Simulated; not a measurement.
**The In2S2 monolayer under a gate**

How does the In2S2 monolayer take up charge from its gate?

Main program and level: unnamed code; plane-wave DFT, PBE-D3(BJ), built-in PAW.

## 1. The starting structure

The cell holds 4 atoms: 2 S and 2 In. Cell: a = 3.900 Å, b = 3.900 Å, c = 41.013 Å, α = 90.0°, β = 90.0°, γ = 120.0°. Vacuum lies along c.

## 2. Relaxation

The starting cell is a guess, so the in-plane lattice and the atoms are relaxed first, with the slab cut off from its images along the normal.

File input.yaml:

```yaml
crystal:
  lattice:
    - [3.9, 0.0, 0.0]
    - [-1.95, 3.3774990748, 0.0]
    - [0.0, 0.0, 41.0125560965]
  atoms:
    - { symbol: S, position: [0.3333333333, 0.6666666667, 0.4388899818] }
    - { symbol: In, position: [0.0, 0.0, 0.465376457] }
    - { symbol: In, position: [0.0, 0.0, 0.534623543] }
    - { symbol: S, position: [0.3333333333, 0.6666666667, 0.5611100182] }
  periodic: [true, true, false]
kpoints:
  mp_grid: { grid: [12, 12, 1] }
hamiltonian:
  xc: pbe
  dispersion: d3bj
scf:
  occupations: { method: fermi_dirac, width: 0.05 }
  convergence: { dr2_threshold: 1.0e-09 }
relax:
  f_tol: 0.004
  max_steps: 90
  cell: {}
output:
  write_potential: true
  write_density: true
  volumetric_format: npy
```

Command:

```bash
> dft run input.yaml --threads 4 --pin off --max-ram 8192MiB --backend cpu --events-out ev --progress --plain --runs-dir out
```

Numbers of over 12 decimals in the logs are rounded to 6 here.

The program printed:

```text
Warning: relax.cell: scf.convergence.dr2_threshold = 1e-9 eV is looser than the 1.77480525013e-10 eV advised for a relaxation that steers and ends on the stress (1e-10 eV for each atom of the cell: 4, times the square of relax.cell.stress_2d_tol = 0.05 N/m over 15.0 Å (the atoms' height at the walk's start and 5 Å past either face), 3.331e-2 GPa, over a crystal's default 0.05). What an SCF threshold leaves in a stress goes as its square root, and in the free energy as the threshold itself, and one threshold admits the most on a small cell: [figures from the program's tests cut] Set scf.convergence.dr2_threshold to 1.77480525013e-10 eV or tighter. [rest of the remark cut]
Engine: dft, x86_64-unknown-linux-gnu
Pseudopotentials: kind: paw
Pseudopotential: S, paw, valence charge 6, recommended cutoff 420 eV (normal), S.paw
Pseudopotential: In, paw, valence charge 13, recommended cutoff 420 eV (normal), In.paw
Functional definition: PBE
  parameter kappa = 0.804
  parameter beta = 0.066725
  exchange = pbe_x(kappa = kappa, mu = beta*pi^2/3)
  correlation = pbe_c(beta = beta)
Crystal: 4 atoms, lattice volume = 540.227 Å³
Basis set: ecut = 420 eV, 10709 PW (Γ), exchange–correlation on 54×54×576 points (8 copies of the dense FFT grid, shifted against one another)
Bands: 23, of which v1, the nominal top of the filled ones, is band 19 counted from 1 (18 counted from 0)
Symmetry: 12 space group operations
Space group: P-6m2 (ITA 187), of the structure as read, at distance tolerance 8.1e-5 Å
k-points: 19 of 144 (time reversal used)
Non-local potential: S, projectors of the file, l = 0: 2, l = 1: 2, l = 2: 2
Non-local potential: In, projectors of the file, l = 0: 2, l = 1: 2, l = 2: 2, l = 3: 2
PAW form: soft (Blöchl's): semilocal exchange-correlation on the pseudo side does not see the compensation charge
PAW one-centre angular grid: S, 110 points (default); XC on 64 Gauss nodes
PAW one-centre angular grid: In, 590 points (default); XC on 64 Gauss nodes
Initial density: superposition of atomic densities (neutral atoms: chi_scale 0, normalization atom), corrected by the library's trained network
Initial wavefunctions: pseudopotential atomic-orbital guess
Functional: x = pbe(κ = 0.804, μ = 0.219515), c = pbe(β = 0.066725)
SCF iter   1: F=—  HF=-13002.707054 eV  |F-HF|=—  |Δ(HF+E_count)|=         —  Δρ=9.43e-4  dr2=9.23e-3  ethr=1.77e-3  ⟨swp⟩=12.5  Hψ=3259  notcnv=0
preconditioner: auto → Resta (q_TF=auto, 1.753 Å⁻¹)  ε∞=1.5  [insulator: Δε(μ)=1.500 eV  Ē_g=13.478 eV  σ=0.050 eV  W_gap=1.00  n_scr=22 (ndim 8)  ℏωp=9.8 eV  f_vac=0.783  D(μ)=0.00/eV (n_scr^D=0)  ε∞_Penn≈1.5  vacuum switching on, ρ_ref=1.3e-2 e/Å³]
SCF iter   2: F=—  HF=-13002.707086 eV  |F-HF|=—  |Δ(HF+E_count)|=   3.20e-5  Δρ=3.34e-4  dr2=2.54e-3  ethr=2.43e-5  ⟨swp⟩=3.6  Hψ=1378  notcnv=0
SCF iter   3: F=—  HF=-13002.706995 eV  |F-HF|=—  |Δ(HF+E_count)|=   9.12e-5  Δρ=1.98e-4  dr2=3.21e-4  ethr=6.69e-6  ⟨swp⟩=3.4  Hψ=860  notcnv=0
SCF iter   4: F=—  HF=-13002.707364 eV  |F-HF|=—  |Δ(HF+E_count)|=   3.69e-4  Δρ=7.58e-5  dr2=3.90e-5  ethr=8.45e-7  ⟨swp⟩=3.3  Hψ=918  notcnv=0
SCF iter   5: F=—  HF=-13002.707457 eV  |F-HF|=—  |Δ(HF+E_count)|=   9.27e-5  Δρ=1.89e-5  dr2=2.24e-6  ethr=1.03e-7  ⟨swp⟩=2.7  Hψ=726  notcnv=0
SCF iter   6: F=—  HF=-13002.707542 eV  |F-HF|=—  |Δ(HF+E_count)|=   8.53e-5  Δρ=3.90e-6  dr2=7.07e-8  ethr=5.89e-9  ⟨swp⟩=3.2  Hψ=920  notcnv=0
SCF iter   7: F=—  HF=-13002.707542 eV  |F-HF|=—  |Δ(HF+E_count)|=   1.32e-7  Δρ=5.19e-7  dr2=1.53e-9  ethr=1.86e-10  ⟨swp⟩=3.1  Hψ=969  notcnv=0
SCF iter   8: F=-13002.707542 eV  HF=-13002.707542 eV  |F-HF|=7.39e-10  |Δ(HF+E_count)|=   6.73e-9  Δρ=1.50e-7  dr2=1.43e-10  ethr=2.63e-12  ⟨swp⟩=11.8  Hψ=3707  notcnv=0
SCF 1 converged in 8 iterations: F = -13002.707542 eV  dr2 = 1.43e-10
  greatest PAW one-centre occupation: 0.982 electrons in one spin orbital (limit 2), on the In atom at site 2 (counted from 0), in its partial waves of l = 2
relax step   1: F+E_penalty+E_count = -13002.70754221 eV  Δ(F+E_penalty+E_count) = +0.000e0 eV  max|allowed force component| = 7.863e-1 eV/Å  Δτ_max = 0.0000 Å  P = +1.426 N/m  Ω = 540.227 Å³  fix = [c, alpha, beta]  reactions: c +0.000 N/m  (8 SCF iters, accepted)
Crystal: 4 atoms, lattice volume = 532.849 Å³
Basis set: ecut = 420 eV, 10517 PW (Γ), exchange–correlation on 54×54×576 points (8 copies of the dense FFT grid, shifted against one another)
Initial density: handed on by an earlier stage of this run
Initial wavefunctions: those handed on with the density
iter 1 solved again at ethr=1.54e-4 eV; its pass at ethr=3.10e-3 eV (dr2=5.84e-2 eV) is discarded
SCF iter   1: F=—  HF=-13002.737918 eV  |F-HF|=—  |Δ(HF+E_count)|=         —  Δρ=2.50e-3  dr2=5.86e-2  ethr=1.54e-4  ⟨swp⟩=2.3  Hψ=3640  notcnv=0
preconditioner: auto → Resta (q_TF=auto, 1.757 Å⁻¹)  ε∞=1.6  [insulator: Δε(μ)=1.997 eV  Ē_g=13.333 eV  σ=0.050 eV  W_gap=1.00  n_scr=22 (ndim 8)  ℏωp=9.9 eV  f_vac=0.781  D(μ)=0.00/eV (n_scr^D=0)  ε∞_Penn≈1.6  vacuum switching on, ρ_ref=1.3e-2 e/Å³]
SCF iter   2: F=—  HF=-13002.725555 eV  |F-HF|=—  |Δ(HF+E_count)|=   1.24e-2  Δρ=1.54e-3  dr2=2.23e-2  ethr=1.54e-4  ⟨swp⟩=3.8  Hψ=977  notcnv=0
SCF iter   3: F=—  HF=-13002.721794 eV  |F-HF|=—  |Δ(HF+E_count)|=   3.76e-3  Δρ=6.71e-4  dr2=4.97e-3  ethr=5.87e-5  ⟨swp⟩=3.9  Hψ=1032  notcnv=0
SCF iter   4: F=—  HF=-13002.720957 eV  |F-HF|=—  |Δ(HF+E_count)|=   8.37e-4  Δρ=3.20e-4  dr2=8.82e-4  ethr=1.31e-5  ⟨swp⟩=2.3  Hψ=723  notcnv=0
SCF iter   5: F=—  HF=-13002.720820 eV  |F-HF|=—  |Δ(HF+E_count)|=   1.37e-4  Δρ=7.18e-5  dr2=3.33e-5  ethr=2.32e-6  ⟨swp⟩=2.7  Hψ=802  notcnv=0
SCF iter   6: F=—  HF=-13002.720839 eV  |F-HF|=—  |Δ(HF+E_count)|=   1.87e-5  Δρ=9.19e-6  dr2=8.18e-7  ethr=8.77e-8  ⟨swp⟩=2.7  Hψ=901  notcnv=0
SCF iter   7: F=—  HF=-13002.720916 eV  |F-HF|=—  |Δ(HF+E_count)|=   7.74e-5  Δρ=2.30e-6  dr2=3.33e-8  ethr=2.15e-9  ⟨swp⟩=3.1  Hψ=991  notcnv=0
SCF iter   8: F=—  HF=-13002.720916 eV  |F-HF|=—  |Δ(HF+E_count)|=   2.63e-8  Δρ=5.40e-7  dr2=1.58e-9  ethr=8.76e-11  ⟨swp⟩=3.2  Hψ=1051  notcnv=0
SCF iter   9: F=-13002.720916 eV  HF=-13002.720916 eV  |F-HF|=6.91e-11  |Δ(HF+E_count)|=  2.00e-10  Δρ=1.33e-7  dr2=7.67e-11  ethr=2.63e-12  ⟨swp⟩=10.4  Hψ=3507  notcnv=0
SCF 2 converged in 9 iterations: F = -13002.720916 eV  dr2 = 7.67e-11
relax step   2: F+E_penalty+E_count = -13002.72091612 eV  Δ(F+E_penalty+E_count) = -1.337e-2 eV  max|allowed force component| = 9.980e-1 eV/Å  Δτ_max = 0.0795 Å  P = -0.833 N/m  Ω = 532.849 Å³  energy of the carried Pulay correction = +3.032e-4 eV  fix = [c, alpha, beta]  reactions: c +0.000 N/m  (9 SCF iters, accepted)
Crystal: 4 atoms, lattice volume = 534.077 Å³
Basis set: ecut = 420 eV, 10553 PW (Γ), exchange–correlation on 54×54×576 points (8 copies of the dense FFT grid, shifted against one another)
iter 1 solved again at ethr=2.42e-5 eV; its pass at ethr=3.10e-3 eV (dr2=9.21e-3 eV) is discarded
SCF iter   1: F=—  HF=-13002.774820 eV  |F-HF|=—  |Δ(HF+E_count)|=         —  Δρ=1.82e-3  dr2=9.20e-3  ethr=2.42e-5  ⟨swp⟩=3.2  Hψ=3651  notcnv=0
preconditioner: auto → Resta (q_TF=auto, 1.756 Å⁻¹)  ε∞=1.5  [insulator: Δε(μ)=1.851 eV  Ē_g=13.367 eV  σ=0.050 eV  W_gap=1.00  n_scr=22 (ndim 8)  ℏωp=9.9 eV  f_vac=0.780  D(μ)=0.00/eV (n_scr^D=0)  ε∞_Penn≈1.5  vacuum switching on, ρ_ref=1.3e-2 e/Å³]
SCF iter   2: F=—  HF=-13002.772281 eV  |F-HF|=—  |Δ(HF+E_count)|=   2.54e-3  Δρ=7.92e-4  dr2=1.83e-3  ethr=2.42e-5  ⟨swp⟩=2.6  Hψ=809  notcnv=0
SCF iter   3: F=—  HF=-13002.772170 eV  |F-HF|=—  |Δ(HF+E_count)|=   1.11e-4  Δρ=2.03e-4  dr2=7.55e-4  ethr=4.82e-6  ⟨swp⟩=3.1  Hψ=908  notcnv=0
SCF iter   4: F=—  HF=-13002.772050 eV  |F-HF|=—  |Δ(HF+E_count)|=   1.20e-4  Δρ=8.40e-5  dr2=9.70e-5  ethr=1.99e-6  ⟨swp⟩=3.0  Hψ=786  notcnv=0
SCF iter   5: F=—  HF=-13002.771983 eV  |F-HF|=—  |Δ(HF+E_count)|=   6.76e-5  Δρ=2.76e-5  dr2=4.61e-6  ethr=2.55e-7  ⟨swp⟩=3.1  Hψ=852  notcnv=0
SCF iter   6: F=—  HF=-13002.771986 eV  |F-HF|=—  |Δ(HF+E_count)|=   3.72e-6  Δρ=5.79e-6  dr2=1.84e-7  ethr=1.21e-8  ⟨swp⟩=3.0  Hψ=941  notcnv=0
SCF iter   7: F=—  HF=-13002.772065 eV  |F-HF|=—  |Δ(HF+E_count)|=   7.85e-5  Δρ=1.39e-6  dr2=9.20e-9  ethr=4.85e-10  ⟨swp⟩=3.2  Hψ=1030  notcnv=0
SCF iter   8: F=-13002.772065 eV  HF=-13002.772065 eV  |F-HF|=2.76e-10  |Δ(HF+E_count)|=   1.33e-8  Δρ=3.16e-7  dr2=6.58e-10  ethr=2.63e-12  ⟨swp⟩=11.7  Hψ=3865  notcnv=0
SCF 3 converged in 8 iterations: F = -13002.772065 eV  dr2 = 6.58e-10
relax step   3: F+E_penalty+E_count = -13002.77206478 eV  Δ(F+E_penalty+E_count) = -5.115e-2 eV  max|allowed force component| = 4.959e-2 eV/Å  Δτ_max = 0.0644 Å  P = -0.091 N/m  Ω = 534.077 Å³  energy of the carried Pulay correction = +2.525e-4 eV  fix = [c, alpha, beta]  reactions: c +0.000 N/m  (8 SCF iters, accepted)
[...]
relax step   4: F+E_penalty+E_count = -13002.77244057 eV  Δ(F+E_penalty+E_count) = -3.758e-4 eV  max|allowed force component| = 8.962e-3 eV/Å  Δτ_max = 0.0046 Å  P = -0.046 N/m  Ω = 533.535 Å³  energy of the carried Pulay correction = +2.748e-4 eV  fix = [c, alpha, beta]  reactions: c +0.000 N/m  (7 SCF iters, accepted)
[...]
relax step   5: F+E_penalty+E_count = -13002.77248822 eV  Δ(F+E_penalty+E_count) = -4.764e-5 eV  max|allowed force component| = 2.281e-3 eV/Å  Δτ_max = 0.0012 Å  P = -0.014 N/m  Ω = 533.087 Å³  energy of the carried Pulay correction = +2.934e-4 eV  fix = [c, alpha, beta]  reactions: c +0.000 N/m  (6 SCF iters, accepted)
Initial wavefunctions: pseudopotential atomic-orbital guess (no wavefunctions were taken with the density)
iter 1 solved again at ethr=1.62e-7 eV; its pass at ethr=3.10e-3 eV (dr2=6.17e-5 eV) is discarded
SCF iter   1: F=—  HF=-13002.772172 eV  |F-HF|=—  |Δ(HF+E_count)|=         —  Δρ=8.86e-6  dr2=7.24e-8  ethr=1.62e-7  ⟨swp⟩=5.2  Hψ=5357  notcnv=0
SCF iter   2: F=—  HF=-13002.772210 eV  |F-HF|=—  |Δ(HF+E_count)|=   3.78e-5  Δρ=4.12e-6  dr2=1.51e-8  ethr=1.91e-10  ⟨swp⟩=4.2  Hψ=1441  notcnv=0
SCF iter   3: F=—  HF=-13002.772210 eV  |F-HF|=—  |Δ(HF+E_count)|=   2.04e-8  Δρ=7.44e-7  dr2=1.34e-9  ethr=3.97e-11  ⟨swp⟩=2.3  Hψ=854  notcnv=0
SCF iter   4: F=—  HF=-13002.772210 eV  |F-HF|=—  |Δ(HF+E_count)|=  6.78e-10  Δρ=2.45e-7  dr2=1.27e-9  ethr=2.63e-12  ⟨swp⟩=17.1  Hψ=4138  notcnv=0
SCF iter   5: F=-13002.772210 eV  HF=-13002.772210 eV  |F-HF|=4.91e-11  |Δ(HF+E_count)|=  2.09e-10  Δρ=7.18e-8  dr2=4.05e-11  ethr=2.63e-12  ⟨swp⟩=7.1  Hψ=2927  notcnv=0
SCF 6 converged in 5 iterations: F = -13002.772210 eV  dr2 = 4.05e-11
relax step   6: F+E_penalty+E_count = -13002.77221025 eV  Δ(F+E_penalty+E_count) = +2.780e-4 eV  max|allowed force component| = 2.217e-3 eV/Å  Δτ_max = 0.0000 Å  P = -0.015 N/m  Ω = 533.087 Å³  fix = [c, alpha, beta]  reactions: c +0.000 N/m  stress off target by 1.52e-2 N/m on what of the cell is left free  SCF on the basis re-selected at this cell (its energy is not comparable with the rows above)  (5 SCF iters)
basis re-selected at this cell: Δ(F+E_penalty+E_count) = +2.780e-4 eV, ΔP = -0.001 N/m vs the last step (what re-selecting the basis moved, of the pressure what is left beyond the Pulay correction that the steps carried, after the strain that the cell walked since its last selection, with what the two solves' SCF thresholds leave and, on support functions, any second-order correction that the steps lacked; it is no m [...]
WARN: The output density's exchange-correlation potential varies sharply where the density is thin. Do not read a vacuum level from v_tot or v_xc, or from such a field of the output density. On a cell that repeats whose density bears no net charge and no dipole along the vacuum's axis use v_es (v_loc + v_h of the components); under efield.dipole_correction with no amplitude use v_es + v_field, which holds any externa [...]
SCF converged after 5 iterations
Free energy (F): -13002.772210 eV
Harris-Foulkes:  -13002.772210 eV  (|F-HF|=4.91e-11)
Internal energy: -13002.772210 eV  (E = F + TS)
E sigma→0 (E₀):  -13002.772210 eV
Fermi energy:    -5.396350 eV
--- Per-component energies (eV) ---
  E_band       = -596.391179
  E_kinetic    = 697.959762
  E_local      = -83530.250327  (includes V_loc(G=0)·N_el)
  E_nonlocal   = 792.337431
  E_hartree    = 41216.989483
  E_xc         = -623.436005
  E_vxc        = -371.624733  (∫ρ·V_xc dr)
  E_paw        = -9511.870154  (= ΣΔE_a)
  E_vpaw       = -618.791507  (= ΣTr[D̂ρ^β])
  E_aug_tail   = 0.000055  (compensation charges beyond the density's cutoff)
  E_ewald      = 37956.336808
  E_disp       = -0.839262  (pairwise vdW)
  E_smearing   = -0.000000  (= −TS)
  E_closure    = 0.000000  (closes the sum)
  Σ components = -13002.772210   (vs F -13002.772210, Δ=0.00e0)
--- Forces (eV/Å), atoms counted from 1 ---
  atom   1  S     -0.00000000    -0.00000000     0.00082495
  atom   2  In     0.00000000     0.00000000    -0.00221665
  atom   3  In     0.00000000     0.00000000     0.00221665
  atom   4  S     -0.00000000    -0.00000000    -0.00082495
  max |Σ_I F_I| component: 8.33e-17 eV/Å
--- 2D stress c σ (N/m, compression-positive) ---
       -0.015210       0.000000       0.000000
        0.000000      -0.015210       0.000000
        0.000000       0.000000       0.000000
  P = ½ c Tr σ = -0.0152 N/m
--- Band table (eV; the first three rows and the last of 19) ---
  k-point 0: bands = [... 15 lower, -7.1219, -7.0604, -7.0604, -6.4957, -4.5505, -3.1145, -0.7848, -0.7848]
  k-point 1: bands = [... 15 lower, -7.4063, -7.2016, -7.1315, -6.4496, -4.2351, -2.7767, -1.2219, -0.7207]
  k-point 2: bands = [... 15 lower, -7.9841, -7.4077, -7.3159, -6.4106, -3.7018, -2.4529, -1.6399, -0.6926]
  k-point 18: bands = [... 15 lower, -9.3541, -8.1910, -7.7818, -7.2973, -3.6789, -2.8683, -2.1426, -1.0973]
--- Relaxed structure (5 steps of the walk, 5 accepted, 1 SCFs on fresh bases) ---
  F+E_penalty+E_count = -13002.77221025 eV   max|allowed force component| = 2.217e-3 eV/Å   (the final SCF, on the basis selected at the relaxed cell)
  cell:  # Å, volume = 533.0866 Å³
    - [3.874139, 0, 0.0]
    - [-1.937069, 3.355103, 0.0]
    - [0.0, 0.0, 41.0125560965]
  atoms:
    - { symbol: S, position: [0.333333, 0.666667, 0.436757] }
    - { symbol: In, position: [0, -3.700743415524895e-17, 0.465884] }
    - { symbol: In, position: [0, -3.700743415524895e-17, 0.534116] }
    - { symbol: S, position: [0.333333, 0.666667, 0.563243] }
```

Elapsed: 23 s, on 4 threads of Intel Xeon Platinum 8559C (Emerald Rapids), shared host; peak memory 0.91 GiB; 86 s of CPU time.

Relaxation path:

```tsv
step	energy less that of the first step (eV)	largest force component (eV/Å)	volume (Å³)
1	0.0000	0.7863	540.23
2	-0.0134	0.9980	532.85
3	-0.0645	0.0496	534.08
4	-0.0649	0.0090	533.54
5	-0.0649	0.0023	533.09
6*	-0.0647	0.0022	533.09
```

Relaxation steps marked * repeat the geometry before them on a plane-wave basis chosen anew for their cell, so energy and pressure can jump there.

The run keeps the 12 symmetry operations that it works with, so distortions that break them were not tested.

```tsv
cell as run	before	after	change
a (Å)	3.900	3.874	-0.7 %
b (Å)	3.900	3.874	-0.7 %
```

The atoms that moved most (Å, along periodic axes as changes of fractional coordinates times the final cell, across vacuum about the mean position):

```tsv
atom	dx	dy	dz	length
S1	0.000	0.000	-0.087	0.087
S4	0.000	0.000	0.087	0.087
In2	0.000	0.000	0.021	0.021
In3	0.000	0.000	-0.021	0.021
```

The relaxed structure:

```xyz
4
Lattice="3.8741 0.0000 0.0000 -1.9371 3.3551 0.0000 0.0000 0.0000 41.0126" Properties=species:S:1:pos:R:3
S     0.0000    2.2367   17.9125
In    0.0000    0.0000   19.1071
In    0.0000    0.0000   21.9055
S     0.0000    2.2367   23.1001
```

Numbers from this step:

```yaml
gap_on_the_k_mesh: 1.860 eV
```

The lattice constant a goes from 3.900 to 3.874 Å.

(Part 1 of 3 ends here.)

[Logs are printed without paths, hosts, clocks, repeated set-up lines and the standing remarks that a program may print on its own settings, such as how far it seeks lower states.]

[Hosts, paths, dates, database ids (printed as entryN), source tags and the programs' standing remarks are cut or masked in the printed files.]

[Maps of the electrostatic potential energy from the program leave out the sawtooth potential of an applied field or a dipole correction, so their vacuum need not be flat; planar profiles and work functions include it.]
